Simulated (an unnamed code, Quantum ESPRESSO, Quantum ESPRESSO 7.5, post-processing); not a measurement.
**Screening and band shifts of 2H-NbSSe, 1 layer**

How does 2H-NbSSe, 1 layer respond to a gate-like field without added charge?

Calculated with Quantum ESPRESSO 7.5; plane-wave DFT, PBE, GBRV ultrasoft pseudopotentials (geometry and cross-check by the unnamed code with PAW datasets; geometry under PBE).

Most raw output is cut from this account.

### 1. The starting structure

The cell holds 3 atoms: 1 Se, 1 Nb and 1 S. Cell: a = 3.405 Å, b = 3.405 Å, c = 20.463 Å, α = 90.0°, β = 90.0°, γ = 120.0°. It derives from NbSSe. Vacuum lies along c.

This sheet is a model structure: its symmetry is held, and its stability is not tested here.

This run has no spin polarisation although its electron count is odd. A spin-polarised state was not tried and may lie lower.

### 2. Relaxation with the unnamed code

The geometry comes first, from a plane-wave PAW code, so that the later runs on this slab share one structure.

input.yaml reads:

```yaml
crystal:
  lattice:
    - [3.405, 0.0, 0.0]
    - [-1.7025, 2.9488164999, 0.0]
    - [0.0, 0.0, 20.4627737684]
  atoms:
    - { symbol: Se, position: [0.3333333333, 0.6666666667, 0.4153884559] }
    - { symbol: Nb, position: [0.0, 0.0, 0.5055484242] }
    - { symbol: S, position: [0.3333333333, 0.6666666667, 0.5846115441] }
kpoints:
  mp_grid: { grid: [12, 12, 1] }
hamiltonian:
  xc: pbe
scf:
  occupations: { method: fermi_dirac, width: 0.05 }
  convergence: { dr2_threshold: 1.0e-08 }
efield:
  axis: 3
  dipole_correction: true
  ramp_position: 0.97
  ramp_width: 0.04
relax:
  f_tol: 0.01
  cell: { fix: [c, alpha, beta] }
output:
  write_potential: true
  write_density: true
  volumetric_format: npy
```

Command:

```sh
dft run input.yaml --threads 4 --pin off --max-ram 8192MiB --backend cpu --events-out ev --progress --plain --runs-dir out
```

It took 9.6 s on 4 threads of Arm Neoverse V2, shared host; peak memory 0.52 GiB.

The steps of the relaxation:

| step | energy less that of the first step (eV) | largest force component (eV/Å) | pressure (GPa) | volume (Å³) |
| --- | --- | --- | --- | --- |
| 1 | 0.0000 | 1.4881 | -2.04 | 205.46 |
| 2 | -0.0813 | 1.5797 | 1.64 | 205.94 |
| 3 | -0.1716 | 0.2155 | -0.26 | 206.83 |
| 4 | -0.1736 | 0.0647 | -0.04 | 206.52 |
| 5 | -0.1738 | 0.0063 | 0.01 | 206.48 |
| 6* | -0.1738 | 0.0063 | 0.01 | 206.48 |

Relaxation steps marked * repeat the geometry before them on a plane-wave basis chosen anew for their cell, so energy and pressure can jump there.

Forces are held to the 6 operations that the run works with; a distortion that breaks them can't arise in this run.

| cell as run | before | after | change |
| --- | --- | --- | --- |
| a (Å) | 3.405 | 3.413 | +0.2 % |
| b (Å) | 3.405 | 3.413 | +0.2 % |

The atoms that moved most (Å, along periodic axes as changes of fractional coordinates times the final cell, across vacuum about the mean position):

| atom | dx | dy | dz | length |
| --- | --- | --- | --- | --- |
| S3 | 0.000 | 0.000 | -0.116 | 0.116 |
| Se1 | 0.000 | 0.000 | 0.115 | 0.115 |

The relaxed structure:

```cif
data_structure
_symmetry_space_group_name_H-M 'P 1'
_symmetry_Int_Tables_number 1
_cell_length_a 3.4135
_cell_length_b 3.4135
_cell_length_c 20.4628
_cell_angle_alpha 90.000
_cell_angle_beta 90.000
_cell_angle_gamma 120.000
_cell_volume 206.48
loop_
_atom_site_label
_atom_site_type_symbol
_atom_site_fract_x
_atom_site_fract_y
_atom_site_fract_z
_atom_site_occupancy
Se1 Se 0.33333 0.66667 0.42099 1
Nb2 Nb 0.00000 0.00000 0.50563 1
S3 S 0.33333 0.66667 0.57893 1
```

This step gave:

- free energy: -10926.3169 eV
- energy at zero smearing: -10926.3043 eV
- smearing term TS: 0.02514 eV
- Fermi energy: -0.9902 eV
- symmetry operations: 6
- work function of the upper face: 5.852 eV
- work function of the lower face: 5.622 eV
- dipole along the normal: -0.01280 e·Å

### 3. SCF with pw.x: no field

The zero-field run is the reference. tefield and dipfield are on already, so that all runs share k-points and boundary.

Level of this step: plane-wave DFT, PBE, GBRV ultrasoft pseudopotentials (Quantum ESPRESSO 7.5).

f0.in reads:

```
&control
  prefix = 'f0'
  outdir = './out'
  pseudo_dir = './pseudo'
  calculation = 'scf'
  tprnfor = .true.
  tefield = .true.
  dipfield = .true.
/
&system
  ibrav = 0
  nat = 3
  ntyp = 3
  ecutwfc = 40
  ecutrho = 200
  occupations = 'smearing'
  smearing = 'fd'
  degauss = 0.004
  edir = 3
  emaxpos = 0.97
  eopreg = 0.04
  eamp = 0.0
/
&electrons
  conv_thr = 1e-09
  mixing_beta = 0.4
  electron_maxstep = 120
  mixing_mode = 'plain'
/
ATOMIC_SPECIES
  Se  78.9710  se_pbe_v1.uspp.F.UPF
  Nb  92.9064  nb_pbe_v1.uspp.F.UPF
  S   32.0600  s_pbe_v1.4.uspp.F.UPF
CELL_PARAMETERS angstrom
  3.41345763482498 0.00000000000000 0.00000000000000
  -1.70672881741249 2.95614102650038 -0.00000000000000
  0.00000000000000 0.00000000000000 20.46277376840000
ATOMIC_POSITIONS crystal
  Se  0.333333333333 0.666666666667 0.420987369232
  Nb  0.000000000000 -0.000000000000 0.505628344358
  S   0.333333333333 0.666666666667 0.578932710610
K_POINTS automatic
  12 12 1 0 0 0
```

Command:

```sh
OMP_NUM_THREADS=1 mpirun -n 4 pw.x -nk 4 -in f0.in > f0.out
```

This step gave:

* free energy: -2528.5619 eV
* energy at zero smearing: -2528.5473 eV
* Fermi energy: -1.250 eV
* dipole along the normal: -0.01268 e·Å

The run needed 14 iterations to bring the estimated error under 1e-09 Ry; the largest force on any atom, held or free, is 0.01 eV/Å.

### 4. Potential by pp.x

plot_num = 11 writes the bare and Hartree potential. It leaves out exchange and correlation, which fade slowly, so it flattens close to the surface.

f0.pot.in reads:

```
&inputpp
  prefix = 'f0'
  outdir = './out'
  filplot = 'f0.pot.dat'
  plot_num = 11
/
```

Command:

```sh
OMP_NUM_THREADS=1 mpirun -n 4 pp.x -in f0.pot.in > f0.pot.out
```

Read from the output:

- work function of the upper face: 5.851 eV
- slope of the potential above: 1.49e-5 eV/Å
- upper vacuum line continued to the top atoms, over the Fermi level: 5.851 eV
- work function of the lower face: 5.624 eV
- slope of the potential below: -2.43e-5 eV/Å
- lower vacuum line continued to the bottom atoms, over the Fermi level: 5.624 eV

The vacuum is flat to 0.1 meV/Å, so its level is well defined. Inside the slab the curve depends on the local part of the pseudopotentials; only the vacuum level has a meaning of its own.

### 5. Bands along a path: no field

A bands run reads the converged density and follows the path given under K_POINTS.

f0.bands.in is the input of step 3 with these lines changed:

```diff
@@ -1,7 +1,6 @@
 &control
-  prefix = 'f0'
+  prefix = 'f0.bands'
   outdir = './out'
   pseudo_dir = './pseudo'
-  calculation = 'scf'
-  tprnfor = .true.
+  calculation = 'bands'
   tefield = .true.
@@ -22,8 +21,9 @@
   eamp = 0.0
+  nbnd = 18
 /
 &electrons
-  conv_thr = 1e-09
+  conv_thr = 1e-07
   mixing_beta = 0.4
   electron_maxstep = 120
-  mixing_mode = 'plain'
+  mixing_mode = 'local-TF'
 /
@@ -41,3 +41,7 @@
   S   0.333333333333 0.666666666667 0.578932710610
-K_POINTS automatic
-  12 12 1 0 0 0
+K_POINTS crystal_b
+4
+  0.0000000000 0.0000000000 0.0000000000 14
+  0.5000000000 0.0000000000 0.0000000000 14
+  0.3333333333 0.3333333333 0.0000000000 14
+  0.0000000000 0.0000000000 0.0000000000 1
```

Command:

```sh
cp -r out/f0.save out/f0.bands.save
cp out/f0.xml out/f0.bands.xml
OMP_NUM_THREADS=1 mpirun -n 4 pw.x -nk 4 -in f0.bands.in > f0.bands.out
```

Band numbers count within the set of bands kept for display. The electronic bands at the labelled points (eV, zero at the Fermi level; # counts the bands kept):

| point | #3 | #4 | #5 | #6 | #7 | #8 | #9 | #10 |
| --- | --- | --- | --- | --- | --- | --- | --- | --- |
| Γ | -2.37 | -1.44 | -0.90 | -0.90 | 0.83 | 2.93 | 2.93 | 3.15 |
| halfway | -2.84 | -2.31 | -1.22 | -1.11 | -0.01 | 2.48 | 2.65 | 3.21 |
| M | -3.50 | -2.73 | -1.42 | -0.84 | -0.15 | 2.67 | 3.04 | 3.90 |
| halfway | -3.43 | -2.70 | -2.04 | -1.45 | 0.17 | 2.45 | 3.32 | 3.91 |
| K | -3.51 | -3.22 | -2.48 | -1.64 | 0.48 | 1.95 | 3.58 | 3.81 |
| halfway | -3.06 | -2.63 | -1.60 | -0.88 | -0.08 | 2.29 | 2.75 | 3.10 |
| Γ | -2.37 | -1.44 | -0.90 | -0.90 | 0.83 | 2.93 | 2.93 | 3.15 |

### 6. Ground state: field 0.1 V/Å

eamp is the field in Hartree atomic units (1 a.u. = 51.42 V/Å). With dipfield on, it is the field in the vacuum beside an isolated sheet. The run starts from the density of the one before.

f1.in is the input of step 3 with these lines changed:

```diff
@@ -1,3 +1,3 @@
 &control
-  prefix = 'f0'
+  prefix = 'f1'
   outdir = './out'
@@ -21,3 +21,3 @@
   eopreg = 0.04
-  eamp = 0.0
+  eamp = 0.00194469
 /
@@ -28,2 +28,3 @@
   mixing_mode = 'plain'
+  startingpot = 'file'
 /
```

Command:

```sh
cp -r out/f0.save out/f1.save
OMP_NUM_THREADS=1 mpirun -n 4 pw.x -nk 4 -in f1.in > f1.out
```

Numbers from this step:

| Quantity | Value |
| --- | --- |
| free energy | -2528.5621 eV |
| energy at zero smearing | -2528.5474 eV |
| Fermi energy | -1.239 eV |
| dipole along the normal | 0.01707 e·Å |

The dipole goes from -0.0127 to 0.0171 e Å, 0.2975 e Å per V/Å.

### 7. Potential by pp.x

f1.pot.in reads:

```
&inputpp
  prefix = 'f1'
  outdir = './out'
  filplot = 'f1.pot.dat'
  plot_num = 11
/
```

Command:

```sh
OMP_NUM_THREADS=1 mpirun -n 4 pp.x -in f1.pot.in > f1.pot.out
```

Read from the output:

| Property | Result |
| --- | --- |
| slope of the potential above | 0.1000 eV/Å |
| upper vacuum line continued to the top atoms, over the Fermi level | 5.752 eV |
| slope of the potential below | 0.09997 eV/Å |
| lower vacuum line continued to the bottom atoms, over the Fermi level | 5.735 eV |

The slope in the vacuum is 0.100 eV/Å for an applied 0.10 V/Å, as it should be.

### 8. Ground state: field 0.2 V/Å

f2.in is the input of step 6 with these lines changed:

```diff
@@ -1,3 +1,3 @@
 &control
-  prefix = 'f1'
+  prefix = 'f2'
   outdir = './out'
@@ -21,3 +21,3 @@
   eopreg = 0.04
-  eamp = 0.00194469
+  eamp = 0.00388938
 /
```

Command:

```sh
cp -r out/f0.save out/f2.save
OMP_NUM_THREADS=1 mpirun -n 4 pw.x -nk 4 -in f2.in > f2.out
```

Read from the output:

| Item | Value |
| --- | --- |
| free energy | -2528.5653 eV |
| energy at zero smearing | -2528.5506 eV |
| Fermi energy | -1.229 eV |
| dipole along the normal | 0.04682 e·Å |

The dipole goes from -0.0127 to 0.0468 e Å, 0.2975 e Å per V/Å.

### 9. Potential by pp.x

f2.pot.in reads:

```
&inputpp
  prefix = 'f2'
  outdir = './out'
  filplot = 'f2.pot.dat'
  plot_num = 11
/
```

Command:

```sh
OMP_NUM_THREADS=1 mpirun -n 4 pp.x -in f2.pot.in > f2.pot.out
```

Numbers from this step:

- slope of the potential above: 0.2000 eV/Å
- upper vacuum line continued to the top atoms, over the Fermi level: 5.654 eV
- slope of the potential below: 0.2000 eV/Å
- lower vacuum line continued to the bottom atoms, over the Fermi level: 5.847 eV

The slope in the vacuum is 0.200 eV/Å for an applied 0.20 V/Å, as it should be.

### 10. Bands along a path: field 0.2 V/Å

f2.bands.in is the input of step 5 with these lines changed:

```diff
@@ -1,3 +1,3 @@
 &control
-  prefix = 'f0.bands'
+  prefix = 'f2.bands'
   outdir = './out'
@@ -20,3 +20,3 @@
   eopreg = 0.04
-  eamp = 0.0
+  eamp = 0.00388938
   nbnd = 18
```

Command:

```sh
cp -r out/f2.save out/f2.bands.save
cp out/f2.xml out/f2.bands.xml
OMP_NUM_THREADS=1 mpirun -n 4 pw.x -nk 4 -in f2.bands.in > f2.bands.out
```

Band numbers count within the set of bands kept for display. The electronic bands at the labelled points (eV, zero at the Fermi level; # counts the bands kept):

| point | #3 | #4 | #5 | #6 | #7 | #8 | #9 | #10 |
| --- | --- | --- | --- | --- | --- | --- | --- | --- |
| Γ | -2.37 | -1.46 | -0.91 | -0.91 | 0.84 | 2.92 | 2.92 | 3.14 |
| halfway | -2.85 | -2.30 | -1.23 | -1.12 | -0.01 | 2.46 | 2.65 | 3.22 |
| M | -3.50 | -2.73 | -1.43 | -0.85 | -0.15 | 2.67 | 3.03 | 3.89 |
| halfway | -3.43 | -2.70 | -2.04 | -1.46 | 0.17 | 2.44 | 3.31 | 3.91 |
| K | -3.51 | -3.22 | -2.48 | -1.65 | 0.48 | 1.95 | 3.58 | 3.80 |
| halfway | -3.06 | -2.63 | -1.61 | -0.90 | -0.08 | 2.28 | 2.74 | 3.12 |
| Γ | -2.37 | -1.46 | -0.91 | -0.91 | 0.84 | 2.92 | 2.92 | 3.14 |

Upper empty bands that drop with the field can be states of the vacuum, held by the sawtooth; they depend on the cell's width.

### 11. Ground state: field 0.4 V/Å

f3.in is the input of step 8 with these lines changed:

```diff
@@ -1,3 +1,3 @@
 &control
-  prefix = 'f2'
+  prefix = 'f3'
   outdir = './out'
@@ -21,3 +21,3 @@
   eopreg = 0.04
-  eamp = 0.00388938
+  eamp = 0.00777876
 /
```

Command:

```sh
cp -r out/f0.save out/f3.save
OMP_NUM_THREADS=1 mpirun -n 4 pw.x -nk 4 -in f3.in > f3.out
```

This step gave:

| Item | Value |
| --- | --- |
| free energy | -2528.5806 eV |
| energy at zero smearing | -2528.5659 eV |
| Fermi energy | -1.210 eV |
| dipole along the normal | 0.1064 e·Å |

The dipole goes from -0.0127 to 0.1064 e Å, 0.2978 e Å per V/Å.

### 12. Electrostatic potential

f3.pot.in reads:

```
&inputpp
  prefix = 'f3'
  outdir = './out'
  filplot = 'f3.pot.dat'
  plot_num = 11
/
```

Command:

```sh
OMP_NUM_THREADS=1 mpirun -n 4 pp.x -in f3.pot.in > f3.pot.out
```

This step gave:

- slope of the potential above: 0.4000 eV/Å
- upper vacuum line continued to the top atoms, over the Fermi level: 5.461 eV
- slope of the potential below: 0.3999 eV/Å
- lower vacuum line continued to the bottom atoms, over the Fermi level: 6.077 eV

The slope in the vacuum is 0.400 eV/Å for an applied 0.40 V/Å, as it should be.

Each curve counts from the Fermi level of its own run.

The potential energy (potential at 0 V/Å) oscillates, so the rows of the table below give means over windows of 1 Å about each position, cut where the curve ends. Its maxima inside the range that stand out by 2 % of the span (Å: eV): 9.4: -3.92, 11.3: -6.05. Its minima: 8.6: -14.4, 10.3: -23.8, 11.8: -11.2.

The runs together. Potential energy against z; means over each step:

| z (Å) | potential at 0 V/Å (eV) | potential at 0.1 V/Å (eV) | potential at 0.2 V/Å (eV) | potential at 0.4 V/Å (eV) |
| --- | --- | --- | --- | --- |
| 0 | 5.64 | 4.99 | 4.35 | 3.07 |
| 1 | 5.62 | 4.97 | 4.32 | 3.03 |
| 2 | 5.62 | 5.07 | 4.52 | 3.43 |
| 3 | 5.62 | 5.17 | 4.72 | 3.83 |
| 4 | 5.62 | 5.27 | 4.92 | 4.23 |
| 5 | 5.62 | 5.37 | 5.12 | 4.63 |
| 6 | 5.59 | 5.44 | 5.29 | 4.99 |
| 7 | 5.05 | 4.99 | 4.92 | 4.80 |
| 8 | -3.59 | -3.60 | -3.62 | -3.65 |
| 9 | -9.39 | -9.40 | -9.40 | -9.41 |
| 10 | -15.6 | -15.6 | -15.6 | -15.6 |
| 11 | -11.1 | -11.1 | -11.1 | -11.1 |
| 12 | -7.69 | -7.69 | -7.68 | -7.67 |
| 13 | 4.13 | 4.17 | 4.21 | 4.29 |
| 14 | 5.78 | 5.90 | 6.02 | 6.26 |
| 15 | 5.85 | 6.06 | 6.28 | 6.72 |
| 16 | 5.85 | 6.17 | 6.48 | 7.12 |
| 17 | 5.85 | 6.27 | 6.69 | 7.52 |
| 18 | 5.85 | 6.37 | 6.89 | 7.92 |
| 19 | 5.85 | 6.47 | 7.09 | 8.32 |
| 20 | 5.81 | 6.24 | 6.68 | 7.55 |

### 13. Band structure: field 0.4 V/Å

f3.bands.in is the input of step 10 with these lines changed:

```diff
@@ -1,3 +1,3 @@
 &control
-  prefix = 'f2.bands'
+  prefix = 'f3.bands'
   outdir = './out'
@@ -20,3 +20,3 @@
   eopreg = 0.04
-  eamp = 0.00388938
+  eamp = 0.00777876
   nbnd = 18
```

Command:

```sh
cp -r out/f3.save out/f3.bands.save
cp out/f3.xml out/f3.bands.xml
OMP_NUM_THREADS=1 mpirun -n 4 pw.x -nk 4 -in f3.bands.in > f3.bands.out
```

Band numbers count within the set of bands kept for display. The electronic bands at the labelled points (eV, zero at the Fermi level; # counts the bands kept):

| point | #3 | #4 | #5 | #6 | #7 | #8 | #9 | #10 |
| --- | --- | --- | --- | --- | --- | --- | --- | --- |
| Γ | -2.37 | -1.48 | -0.92 | -0.92 | 0.85 | 2.92 | 2.92 | 3.14 |
| halfway | -2.85 | -2.30 | -1.24 | -1.13 | 0.00 | 2.44 | 2.64 | 3.24 |
| M | -3.49 | -2.73 | -1.44 | -0.86 | -0.15 | 2.67 | 3.03 | 3.88 |
| halfway | -3.43 | -2.70 | -2.05 | -1.47 | 0.16 | 2.44 | 3.31 | 3.91 |
| K | -3.52 | -3.22 | -2.49 | -1.65 | 0.47 | 1.94 | 3.57 | 3.79 |
| halfway | -3.07 | -2.63 | -1.62 | -0.91 | -0.08 | 2.27 | 2.74 | 3.13 |
| Γ | -2.37 | -1.48 | -0.92 | -0.92 | 0.85 | 2.92 | 2.92 | 3.14 |

Upper empty bands that drop with the field can be states of the vacuum, held by the sawtooth; they depend on the cell's width.

### 14. Valence density

The density shows how far the electrons spill into the vacuum.

f0.rho.in reads:

```
&inputpp
  prefix = 'f0'
  outdir = './out'
  filplot = 'f0.rho.dat'
  plot_num = 0
/
```

Command:

```sh
OMP_NUM_THREADS=1 mpirun -n 4 pp.x -in f0.rho.in > f0.rho.out
```

This step gave:

| Property | Result |
| --- | --- |
| electrons by integration | 25.00 e |

Mean over planes. Valence density, planar mean against z:

| z (Å) | valence density, planar mean (e/Å³) |
| --- | --- |
| 5.0 | 4.8e-5 |
| 5.5 | 2.2e-4 |
| 6.0 | 9.8e-4 |
| 6.5 | 0.00441 |
| 7.0 | 0.0204 |
| 7.5 | 0.0879 |
| 8.0 | 0.258 |
| 8.5 | 0.342 |
| 9.0 | 0.362 |
| 9.5 | 0.391 |
| 10.0 | 0.853 |
| 10.5 | 0.923 |
| 11.0 | 0.570 |
| 11.5 | 0.437 |
| 12.0 | 0.377 |
| 12.5 | 0.244 |
| 13.0 | 0.0658 |
| 13.5 | 0.0133 |
| 14.0 | 0.00263 |
| 14.5 | 5.4e-4 |
| 15.0 | 1.1e-4 |
| 15.5 | 2.3e-5 |

Valence density in the ca plane at fractional y = 0.667, with atoms of Se and S within 0.2 Å of it. It is the smooth field of the valence electrons, not physical close to the nuclei.

Ten steps, logarithmic in the rise over the least value, from '0' (0.0 e/Å³) to '9' (1.7 e/Å³), each cell a mean:
```
00000000000123455566776554321000000000000000
00000000000123445557776544321000000000000000
00000000000134566666666665431000000000000000
00000000001246777766567887643100000000000000
00000000001357877876568888864100000000000000
00000000002468798876568888874200000000000000
00000000001368787876568888864200000000000000
00000000001357888766567888753100000000000000
00000000001235677666666776532100000000000000
```
Columns run along c (16.0 Å, from fractional 0.15 to 0.93 of the cell), rows up along a (3.4 Å). Atoms in or near the plane, at fractional coordinates: Se at (0.42, 0.33), S at (0.58, 0.33).

The density integrates to 25.000 electrons, as the 25 of the input ask.

### 15. Valence density

f2.rho.in reads:

```
&inputpp
  prefix = 'f2'
  outdir = './out'
  filplot = 'f2.rho.dat'
  plot_num = 0
/
```

Command:

```sh
OMP_NUM_THREADS=1 mpirun -n 4 pp.x -in f2.rho.in > f2.rho.out
```

### 16. Charge moved by a field of 0.2 V/Å

Numbers from this step:

| Item | Value |
| --- | --- |
| largest charge moved across a plane | 0.001136 e/Å² |
| dipole step | -1.067 eV |

Planar mean against z:

| z (Å) | planar mean (e/Å³) |
| --- | --- |
| 2 | 1.6e-8 |
| 3 | 1.3e-7 |
| 4 | 1.2e-6 |
| 5 | 1.0e-5 |
| 6 | 8.0e-5 |
| 7 | 4.6e-4 |
| 8 | 4.3e-4 |
| 9 | 1.8e-4 |
| 10 | -1.7e-4 |
| 11 | 7.2e-5 |
| 12 | -1.6e-4 |
| 13 | -6.9e-4 |
| 14 | -1.3e-4 |
| 15 | -1.3e-5 |
| 16 | -1.2e-6 |
| 17 | -1.0e-7 |
| 18 | -1.1e-8 |

The running integral, electrons below z by z:

| z (Å) | running integral, electrons below z (e/Å²) |
| --- | --- |
| 3.0 | 6.9e-8 |
| 3.5 | 2.0e-7 |
| 4.0 | 6.0e-7 |
| 4.5 | 1.8e-6 |
| 5.0 | 5.2e-6 |
| 5.5 | 1.5e-5 |
| 6.0 | 4.4e-5 |
| 6.5 | 1.2e-4 |
| 7.0 | 2.9e-4 |
| 7.5 | 6.1e-4 |
| 8.0 | 9.1e-4 |
| 8.5 | 0.00102 |
| 9.0 | 0.00110 |
| 9.5 | 0.00112 |
| 10.0 | 0.00100 |
| 10.5 | 0.00105 |
| 11.0 | 0.00111 |
| 11.5 | 0.00106 |
| 12.0 | 9.8e-4 |
| 12.5 | 7.6e-4 |
| 13.0 | 3.9e-4 |
| 13.5 | 1.5e-4 |
| 14.0 | 5.1e-5 |
| 14.5 | 1.6e-5 |
| 15.0 | 4.8e-6 |
| 15.5 | 1.4e-6 |
| 16.0 | 4.1e-7 |
| 16.5 | 1.2e-7 |
| 17.0 | 3.5e-8 |

(Part 1 of 2 ends here.)

[Logs are printed without paths, hosts, clocks, repeated set-up lines and the standing remarks that a program may print on its own settings, such as how far it seeks lower states.]

[Hosts, paths, dates, database ids (printed as entryN), source tags and the programs' standing remarks are cut or masked in the printed files.]

[Maps of the electrostatic potential energy from the unnamed code leave out the sawtooth potential of an applied field or a dipole correction, so their vacuum need not be flat; planar profiles and work functions include it.]
